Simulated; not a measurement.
# LaB2Rh3 (P6/mmm): electron–phonon coupling and resistivity, part 2 of 3

Aim: how strongly do electrons couple to phonons in LaB2Rh3 (P6/mmm), and what resistivity does that give?

DFT PBEsol, scalar-relativistic, plane waves, PAW.

So far. Step 3 (Relaxation): The largest force is now zero by symmetry and the largest stress component 0.0090 GPa. Step 4 (Tight relaxation): The largest force is now zero by symmetry and the largest stress component 8.6e-4 GPa, small enough for phonons. The relaxed cell has a = 5.438, c = 3.127 Å (conventional setting).

## 5. Resistivity: q 3×3×3, k 6×6×9, scattering 8×8×12

Phonons, couplings and the Boltzmann equation in one run.

input.yaml

```yaml
crystal:
  lattice:
    - [5.4381613636, 0.0, 0.0]
    - [-2.7190806818, 4.7095858908, 0.0]
    - [0.0, 0.0, 3.1274054117]
  atoms:
    - { symbol: La, position: [0.0, 0.0, 0.0] }
    - { symbol: B, position: [0.3333333333, 0.6666666667, 0.0] }
    - { symbol: B, position: [0.6666666667, 0.3333333333, 0.0] }
    - { symbol: Rh, position: [0.5, 0.0, 0.5] }
    - { symbol: Rh, position: [0.5, 0.5, 0.5] }
    - { symbol: Rh, position: [0.0, 0.5, 0.5] }
kpoints:
  mp_grid: { grid: [6, 6, 9] }
hamiltonian:
  xc: pbesol
scf:
  occupations: { method: methfessel_paxton, width: 0.2 }
output:
  eigenvalues: true
phonons:
  method: dfpt
  qmesh: [3, 3, 3]
  temperatures: { t_max: 1000, t_step: 50 }
  qpath:
    path:
      - [[0.0, 0.0, 0.0], [0.5, 0.0, 0.0], [0.33333333, 0.33333333, 0.0], [0.0, 0.0, 0.0], [0.0, 0.0, 0.5], [0.5, 0.0, 0.5], [0.33333333, 0.33333333, 0.5], [0.0, 0.0, 0.5]]
      - [[0.5, 0.0, 0.5], [0.5, 0.0, 0.0]]
    npoints: 6
  electrical_resistivity:
    mesh: [8, 8, 12]
    temperatures: [20.0, 50.0, 80.0, 100.0, 150.0, 200.0, 273.0, 300.0, 400.0, 500.0, 600.0, 800.0]
  superconductivity: { mesh: [8, 8, 12] }
```

Run with:

```bash
$ dft run input.yaml --threads 16 --pin off --max-ram 61440MiB --backend cuda --events-out ev --progress --plain --runs-dir out
```

Numbers of over 12 decimals in the logs are rounded to 6 here.

The log of the run:

```text
Warning: phonons: the dynamical matrix that this run interpolates holds no multipole term above the dipole-dipole one, and a site of this crystal is no centre of inversion, so its interpolated transverse optical and acoustic branches and sound speeds can stay off near Gamma, and the density of states and the thermodynamics with them. What a run solves at a wave vector of phonons.qpoints, Gamma apart, where the deck admits one, is free of this, and under fd what a larger phonons.supercell samples
[...]
Crystal: 6 atoms, lattice volume = 80.098 Å³
Basis set: ecut = 420 eV, 1565 PW (Γ), exchange–correlation on 80×80×48 points (8 copies of the dense FFT grid, shifted against one another)
Bands: 41, of which v1, the nominal top of the filled ones, is band 34 counted from 1 (33 counted from 0)
Symmetry: 24 space group operations
k-points: 35 of 324
[...]
SCF iter   1: F=—  HF=-25487.026864 eV  |F-HF|=—  |Δ(HF+E_count)|=         —  Δρ=7.80e-3  dr2=5.92e-2  ethr=1.77e-3  ⟨swp⟩=4.4  Hψ=4789  notcnv=0
[...]
SCF iter   2: F=—  HF=-25487.019607 eV  |F-HF|=—  |Δ(HF+E_count)|=   7.26e-3  S|Δr|=    0.00e0  Δρ=3.08e-3  dr2=7.35e-3  ethr=8.70e-5  ⟨swp⟩=1.9  Hψ=2431  notcnv=0
[...]
SCF iter   9: F=-25487.018024 eV  HF=-25487.018024 eV  |F-HF|=3.64e-12  |Δ(HF+E_count)|=  4.73e-11  S|Δr|=    0.00e0  Δρ=1.06e-7  dr2=7.34e-12  ethr=1.00e-12  ⟨swp⟩=10.5  Hψ=7477  notcnv=0
SCF 1 converged in 9 iterations: F = -25487.018024 eV  dr2 = 7.34e-12
[...]
SCF iter   1: F=—  HF=-25487.017862 eV  |F-HF|=—  |Δ(HF+E_count)|=         —  Δρ=6.01e-7  dr2=2.71e-10  ethr=3.17e-7  ⟨swp⟩=3.1  Hψ=8938  notcnv=0
[...]
SCF 2 converged in 4 iterations: F = -25487.018024 eV  dr2 = 8.08e-12
[...]
SCF 3 converged in 9 iterations: F = -25487.018024 eV  dr2 = 7.38e-12
[...]
SCF converged after 9 iterations
[...]
mean free path at 50 K (of a tensor a third of its trace): 94.8 nm by what each carries, 55.2 by the Fermi surface alone
  Hall coefficient in a weak field at 50 K (a third of the trace): 1.576e-9 m³/C (how far it moves between the two finest meshes is not known); by each state's relaxation time: 1.515e-9 m³/C; by a constant relaxation time: 3.551e-10 m³/C
[...]
the resistivity times a path that all electrons share, by the Fermi surface of the deck's mesh alone (a third of the trace): 1.572e-15 Ω·m²
  not converged in the mesh (λ; λ_tr; the resistivity at 20 K by 61.51 %; the resistivity at 50 K by 45.62 %; the resistivity at 80 K by 47.87 %; the resistivity at 100 K by 49.17 %; the resistivity at 150 K by 52.91 %; the resistivity at 200 K by 56.95 %; the resistivity at 273 K by 61.67 %; the resistivity at 300 K by 63.29 %; the resistivity at 400 K by 69.13 %; the resistivity at 500 K by 74.91 %; the resistivity [...]
  vibrations of 27 cells: unjudged by the run; compare a larger repeat
  the changes of the potential over all sites missed a rigid shift's by 0.00 % (the site terms' by 0.00 %)
  at the force constants' own smearing the fine mesh and the k-points of their solves give squared frequencies that differ by 41.1 % of the larger at the most, at (0, 0, 0.3333)
--- Superconductivity: potentials and phonons of a 3×3×3 supercell ---
           mesh         λ    ħω_log (meV)  μ* declared at (meV)
         8×8×12    0.7321          14.930               25.075
          4×4×6    0.6529          14.588               24.160
  λ by the species' shares of the modes' patterns: La 0.1666, B 0.1172, Rh 0.4483
  with the Fermi level up to 76.9 meV (the hardest mode) off, states and modes as they are: density of states 1.2209 to 1.6789 /eV of one spin and cell, λ 0.6468 to 0.8859
  transition temperature on the deck's mesh (K), isotropic and anisotropic, restricted to the Fermi surface (FSR) and over the full bandwidth (FBW), and the last with the density of states resolved in a narrower window:
        μ*   McMillan   Allen–Dynes      iso. FSR      iso. FBW    aniso. FSR    aniso. FBW  narrow window
      0.08      7.745         8.152         7.228         7.242         8.283         8.366          8.358
      0.10      6.700         7.016         6.085         6.097         7.215         7.290          7.283
      0.12      5.709         5.952         5.058         5.068         6.257         6.321          6.317
      0.13      5.236         5.449         4.588         4.597         5.817         5.875          5.873
      0.14      4.779         4.965         4.147         4.154         5.403         5.456          5.455
      0.16      3.919         4.059         3.348         3.351         4.648         4.690          4.692
      0.20      2.437         2.511         2.070         2.067         3.413         3.434          3.440
  isotope coefficients −∂ln Tc/∂ln M under μ* = 0.13, the force constants as they are, of the isotropic transitions restricted to the Fermi surface and over the full bandwidth: La 0.065 and 0.065, B -0.012 and -0.012, Rh 0.363 and 0.363
  gaps at the Fermi level over the full bandwidth under μ* = 0.1, 1.822 K: 0.076 to 2.314 meV
[...]
not converged in the mesh (λ): between neighbouring meshes, the two finest first, λ moves by 10.82 % and the anisotropic transition temperature over the full bandwidth at μ* = 0.13 by 4.49 %; converged means that the two finest part by at most 2.00 % and 5.00 %
  vibrations of 27 cells: unjudged by the run; compare a larger repeat
[...]
```

Wall time 38 s (1 × NVIDIA GB200 with 16 threads of Arm Neoverse V2, shared host); peak memory 3.9 GiB; 5.1 min of CPU time.

The column dr2 measures how far the density is from self-consistency, as an energy; F and HF (Harris–Foulkes) agree once it is small.

This step gave:

```
zero-point energy                                                              : 0.2669 eV/cell
share of imaginary modes in the plain interpolation between solved wavevectors : 0
highest frequency, solved or plainly interpolated                              : 645.5 cm⁻¹
Debye temperature (second moment)                                              : 531 K
resistivity at 300 K                                                           : 44.33 μΩ cm, mean of the axes
coupling constant λ                                                            : 0.7321
density of states at the Fermi level                                           : 1.402 states/eV a spin and cell
log mean phonon energy ħω_log                                                  : 14.93 meV
transport coupling constant λ_tr                                               : 0.6948, 0.6948, 0.8723 (xx, yy, zz)
Drude plasma energy                                                            : 3.502, 3.502, 6.506 eV (xx, yy, zz)
resistivity times mean free path                                               : 20.15, 20.15, 6.861 × 10⁻¹⁶ Ω m² (xx, yy, zz)
second-moment phonon energy ħω₂                                                : 25.07 meV
```

Resistivity, by row:

```
T (K)  ρ_xx (μΩ cm)   ρ_yy     ρ_zz  ρ by Ziman's lowest order, mean  ρ by relaxation times, mean  within 2 % of the coarser mesh
   20         0.166  0.166  0.05805                           0.3167                       0.1318                              no
   50         3.417  3.417    1.438                            4.097                        2.697                              no
   80          8.66   8.66    3.534                            9.165                        6.796                              no
  100         12.53  12.53    4.995                            12.73                        9.803                              no
  150         22.97  22.97     8.75                            22.05                        17.86                              no
  200         33.97  33.97    12.57                            31.68                        26.33                              no
  273         50.34  50.34    18.13                            45.95                        38.89                              no
  300         56.41  56.41    20.17                            51.25                        43.54                              no
  400         78.95  78.95    27.64                            71.05                        60.79                              no
  500         101.6  101.6    34.93                               91                        78.04                              no
  600         124.1  124.1    41.98                              111                        95.18                              no
  800         168.6  168.6    55.29                            150.9                        128.9                              no
```

The run reports squared frequencies that differ by up to 41 % between the solve mesh and the fine mesh. By its own test the run is not converged in the mesh. λ = 0.732 and 44.3 μΩ cm at 300 K. The run's own test puts 63 % between its two finest meshes on the component of the resistivity at 300 K that moves most, so it is not converged. By the run's own test λ moves by 11 % between its two finest scattering meshes.

## 6. Resistivity: q 3×3×4, k 9×9×12, scattering 12×12×16

The next rung changes the q mesh, which sets the reach of the force constants and couplings; the k mesh of the density and its response; the scattering mesh, which samples the Fermi surface.

input.yaml, as its differences from that of step 5:

```diff
@@ -13,3 +13,3 @@
 kpoints:
-  mp_grid: { grid: [6, 6, 9] }
+  mp_grid: { grid: [9, 9, 12] }
 hamiltonian:
@@ -22,3 +22,3 @@
   method: dfpt
-  qmesh: [3, 3, 3]
+  qmesh: [3, 3, 4]
   temperatures: { t_max: 1000, t_step: 50 }
@@ -30,4 +30,4 @@
   electrical_resistivity:
-    mesh: [8, 8, 12]
+    mesh: [12, 12, 16]
     temperatures: [20.0, 50.0, 80.0, 100.0, 150.0, 200.0, 273.0, 300.0, 400.0, 500.0, 600.0, 800.0]
-  superconductivity: { mesh: [8, 8, 12] }
+  superconductivity: { mesh: [12, 12, 16] }
```

The log of the run:

```text
[...]
Crystal: 6 atoms, lattice volume = 80.098 Å³
Basis set: ecut = 420 eV, 1565 PW (Γ), exchange–correlation on 80×80×48 points (8 copies of the dense FFT grid, shifted against one another)
Bands: 41, of which v1, the nominal top of the filled ones, is band 34 counted from 1 (33 counted from 0)
Symmetry: 24 space group operations
k-points: 84 of 972
[...]
SCF iter   1: F=—  HF=-25487.061106 eV  |F-HF|=—  |Δ(HF+E_count)|=         —  Δρ=7.28e-3  dr2=4.55e-2  ethr=1.77e-3  ⟨swp⟩=4.9  Hψ=11559  notcnv=0
[...]
SCF iter   2: F=—  HF=-25487.055082 eV  |F-HF|=—  |Δ(HF+E_count)|=   6.02e-3  S|Δr|=    0.00e0  Δρ=3.16e-3  dr2=7.51e-3  ethr=6.69e-5  ⟨swp⟩=2.5  Hψ=6662  notcnv=0
[...]
SCF iter  10: F=-25487.053310 eV  HF=-25487.053310 eV  |F-HF|=0.00e0  |Δ(HF+E_count)|=  3.64e-12  S|Δr|=    0.00e0  Δρ=1.84e-8  dr2=3.13e-13  ethr=1.00e-12  ⟨swp⟩=4.8  Hψ=13253  notcnv=0
SCF 1 converged in 10 iterations: F = -25487.053310 eV  dr2 = 3.13e-13
[...]
SCF iter   1: F=—  HF=-25487.053240 eV  |F-HF|=—  |Δ(HF+E_count)|=         —  Δρ=6.08e-7  dr2=2.65e-10  ethr=3.37e-7  ⟨swp⟩=3.1  Hψ=21347  notcnv=0
[...]
SCF 2 converged in 4 iterations: F = -25487.053310 eV  dr2 = 8.73e-12
[...]
SCF 3 converged in 10 iterations: F = -25487.053310 eV  dr2 = 3.16e-13
[...]
SCF converged after 10 iterations
[...]
vibrations of 36 cells: unjudged by the run; compare a larger repeat
[...]
--- Superconductivity: potentials and phonons of a 3×3×4 supercell ---
           mesh         λ    ħω_log (meV)  μ* declared at (meV)
       12×12×16    0.8025          14.825               25.126
          6×6×8    0.7790          15.111               25.877
          3×3×4    0.5234          15.615               26.586
  λ by the species' shares of the modes' patterns: La 0.1778, B 0.1354, Rh 0.4893
[...]
0.08      9.203         9.765         8.707         8.920         9.823         9.916          9.894
      0.10      8.114         8.559         7.468         7.658         8.668         8.737          8.718
      0.12      7.067         7.418         6.341         6.508         7.619         7.667          7.652
      0.13      6.562         6.873         5.820         5.974         7.133         7.172          7.159
      0.14      6.070         6.345         5.325         5.467         6.672         6.703          6.692
      0.16      5.130         5.343         4.418         4.537         5.823         5.841          5.833
      0.20      3.451         3.572         2.919         2.996         4.396         4.400          4.400
[...]
vibrations of 36 cells: unjudged by the run; compare a larger repeat
[...]
```

Wall time 2.1 min (1 × NVIDIA GB200 with 16 threads); peak memory 11 GiB; 13 min of CPU time.

Numbers from this step:

```
zero-point energy                                 : 0.2724 eV/cell
highest frequency, solved or plainly interpolated : 631.8 cm⁻¹
Debye temperature (second moment)                 : 541 K
resistivity at 300 K                              : 44.64 μΩ cm, mean of the axes
coupling constant λ                               : 0.8025
density of states at the Fermi level              : 1.429 states/eV a spin and cell
log mean phonon energy ħω_log                     : 14.82 meV
transport coupling constant λ_tr                  : 0.7434, 0.7434, 0.9585 (xx, yy, zz)
Drude plasma energy                               : 3.468, 3.468, 7.222 eV (xx, yy, zz)
resistivity times mean free path                  : 20.25, 20.25, 5.728 × 10⁻¹⁶ Ω m² (xx, yy, zz)
second-moment phonon energy ħω₂                   : 25.13 meV
```

Solved on the 3×3×4 mesh alone; all other wavevectors are interpolated. Phonon branches along the path, in cm⁻¹:

```
    point  branch 1  branch 2  branch 3  branch 4  branch 15  branch 16  branch 17  branch 18
        Γ         0         0         0       108        458        493        493        576
  halfway        53        60        97       108        473        483        499        558
        M        79        95        97       102        461        493        499        531
  halfway        77       101       106       108        457        487        498        525
        K        75       110       110       111        442        472        510        510
  halfway        60        72       104       106        477        482        495        552
        Γ         0         0         0       108        458        493        493        576
  halfway        63        63        99        99        426        426        536        570
        A        87        87        88        88        418        418        508        632
  halfway        66        83       104       112        413        419        521        619
        L        50        76       112       115        398        419        544        594
  halfway        56        74       110       128        399        416        551        587
        H        66        66       107       143        397        413        568        568
  halfway        62        81       111       117        411        418        526        614
        A        87        87        88        88        418        418        508        632
jump to L        50        76       112       115        398        419        544        594
  halfway        67        86        87       103        398        430        554        564
        M        79        95        97       102        461        493        499        531
```

The Eliashberg function α²F has structure finer than the step of the table below, so its rows give means over 2.5 meV, whole bins alone (the curve runs from 0.304 to 77.6 meV). Peaks (meV: height): α²F 7.61: 0.428, 10.65: 0.471, 13.70: 0.439, 21.00: 0.137, 27.09: 0.254, 47.18: 0.197, 58.14: 0.220; α²F tr 7.61: 0.496, 10.65: 0.471, 13.70: 0.407, 27.09: 0.257, 47.18: 0.195, 49.62: 0.184, 67.88: 0.148.

Eliashberg function α²F against phonon energy; means over each step:

```
phonon energy (meV)     α²F  α²F tr
                2.5  9.0e-4  6.5e-4
                5.0  0.0148  0.0188
                7.5   0.225   0.259
               10.0   0.363   0.372
               12.5   0.348   0.333
               15.0   0.203   0.196
               17.5   0.107   0.106
               20.0  0.0867  0.0685
               22.5  0.0558  0.0484
               25.0  0.0609  0.0543
               27.5   0.150   0.143
               30.0  0.0680  0.0721
               32.5  0.0452  0.0418
               35.0  0.0148  0.0131
               37.5  0.0476  0.0480
               40.0  0.0537  0.0617
               42.5  0.0564  0.0639
               45.0  0.0884  0.0899
               47.5   0.149   0.146
               50.0   0.149   0.161
               52.5   0.124   0.122
               55.0   0.133   0.128
               57.5   0.177   0.114
               60.0  0.0411  0.0250
               62.5  0.0213  0.0222
               65.0  0.0373  0.0465
               67.5  0.0844   0.104
               70.0  0.0440  0.0505
               72.5  0.0557  0.0570
               75.0  0.0556  0.0543
```

Resistivity, by row:

```
T (K)  ρ_xx (μΩ cm)   ρ_yy     ρ_zz  ρ by Ziman's lowest order, mean  ρ by relaxation times, mean  within 2 % of the coarser mesh
   20         0.172  0.172  0.05619                           0.3438                       0.1374                              no
   50         3.438  3.438    1.297                            4.326                        2.686                              no
   80         8.783  8.783    3.164                            9.652                        6.807                              no
  100         12.76  12.76    4.463                             13.4                        9.849                              no
  150         23.51  23.51    7.803                            23.18                        18.04                              no
  200         34.85  34.85     11.2                            33.25                        26.66                              no
  273          51.7   51.7    16.16                            48.14                        39.44                              no
  300         57.96  57.96    17.99                            53.68                        44.19                              no
  400         81.26  81.26    24.67                            74.32                        61.82                              no
  500         104.7  104.7    31.24                             95.1                        79.51                              no
  600         128.1  128.1    37.67                            115.9                        97.15                              no
  800         174.3  174.3    50.14                            157.4                        131.9                              no
```

Some points of the scattering mesh along the symmetry lines, up to three branches each (those of largest λ), at most 39 rows; the frequencies are those of the scattering step, which can differ from the solved and plainly interpolated ones; single rows converge slowly. Mode couplings:

```
    q1      q2    q3  branch  ħω (meV)     λ_q  half width (meV)
0.3333  0.3333     0       9     21.33   0.259             0.529
0.3333  0.3333     0      14     51.76  0.0742             0.893
0.3333  0.3333     0      16     55.84   0.254              3.56
     0       0  0.25       3     11.04   0.243             0.133
     0       0  0.25       4     11.04   0.243             0.133
     0       0  0.25       5      13.2  0.0895              0.07
0.4167       0   0.5       1      6.85  0.0957            0.0202
0.4167       0   0.5       7     18.79  0.0355            0.0563
0.4167       0   0.5      11     26.04  0.0381             0.116
   0.5       0   0.5       1      6.76  0.0582             0.012
   0.5       0   0.5      11     25.95   0.048             0.145
   0.5       0   0.5      14     48.34  0.0403             0.422
   0.5       0     0       5     13.43   0.104            0.0844
   0.5       0     0       9     20.61   0.106             0.202
   0.5       0     0      15     50.98   0.141              1.65
```

[end of part 2 of 3]

[Logs are printed without paths, hosts, clocks, repeated set-up lines and the standing remarks that a program may print on its own settings, such as how far it seeks lower states.]

[Hosts, paths, dates, database ids (printed as entryN), source tags and the programs' standing remarks are cut or masked in the printed files.]
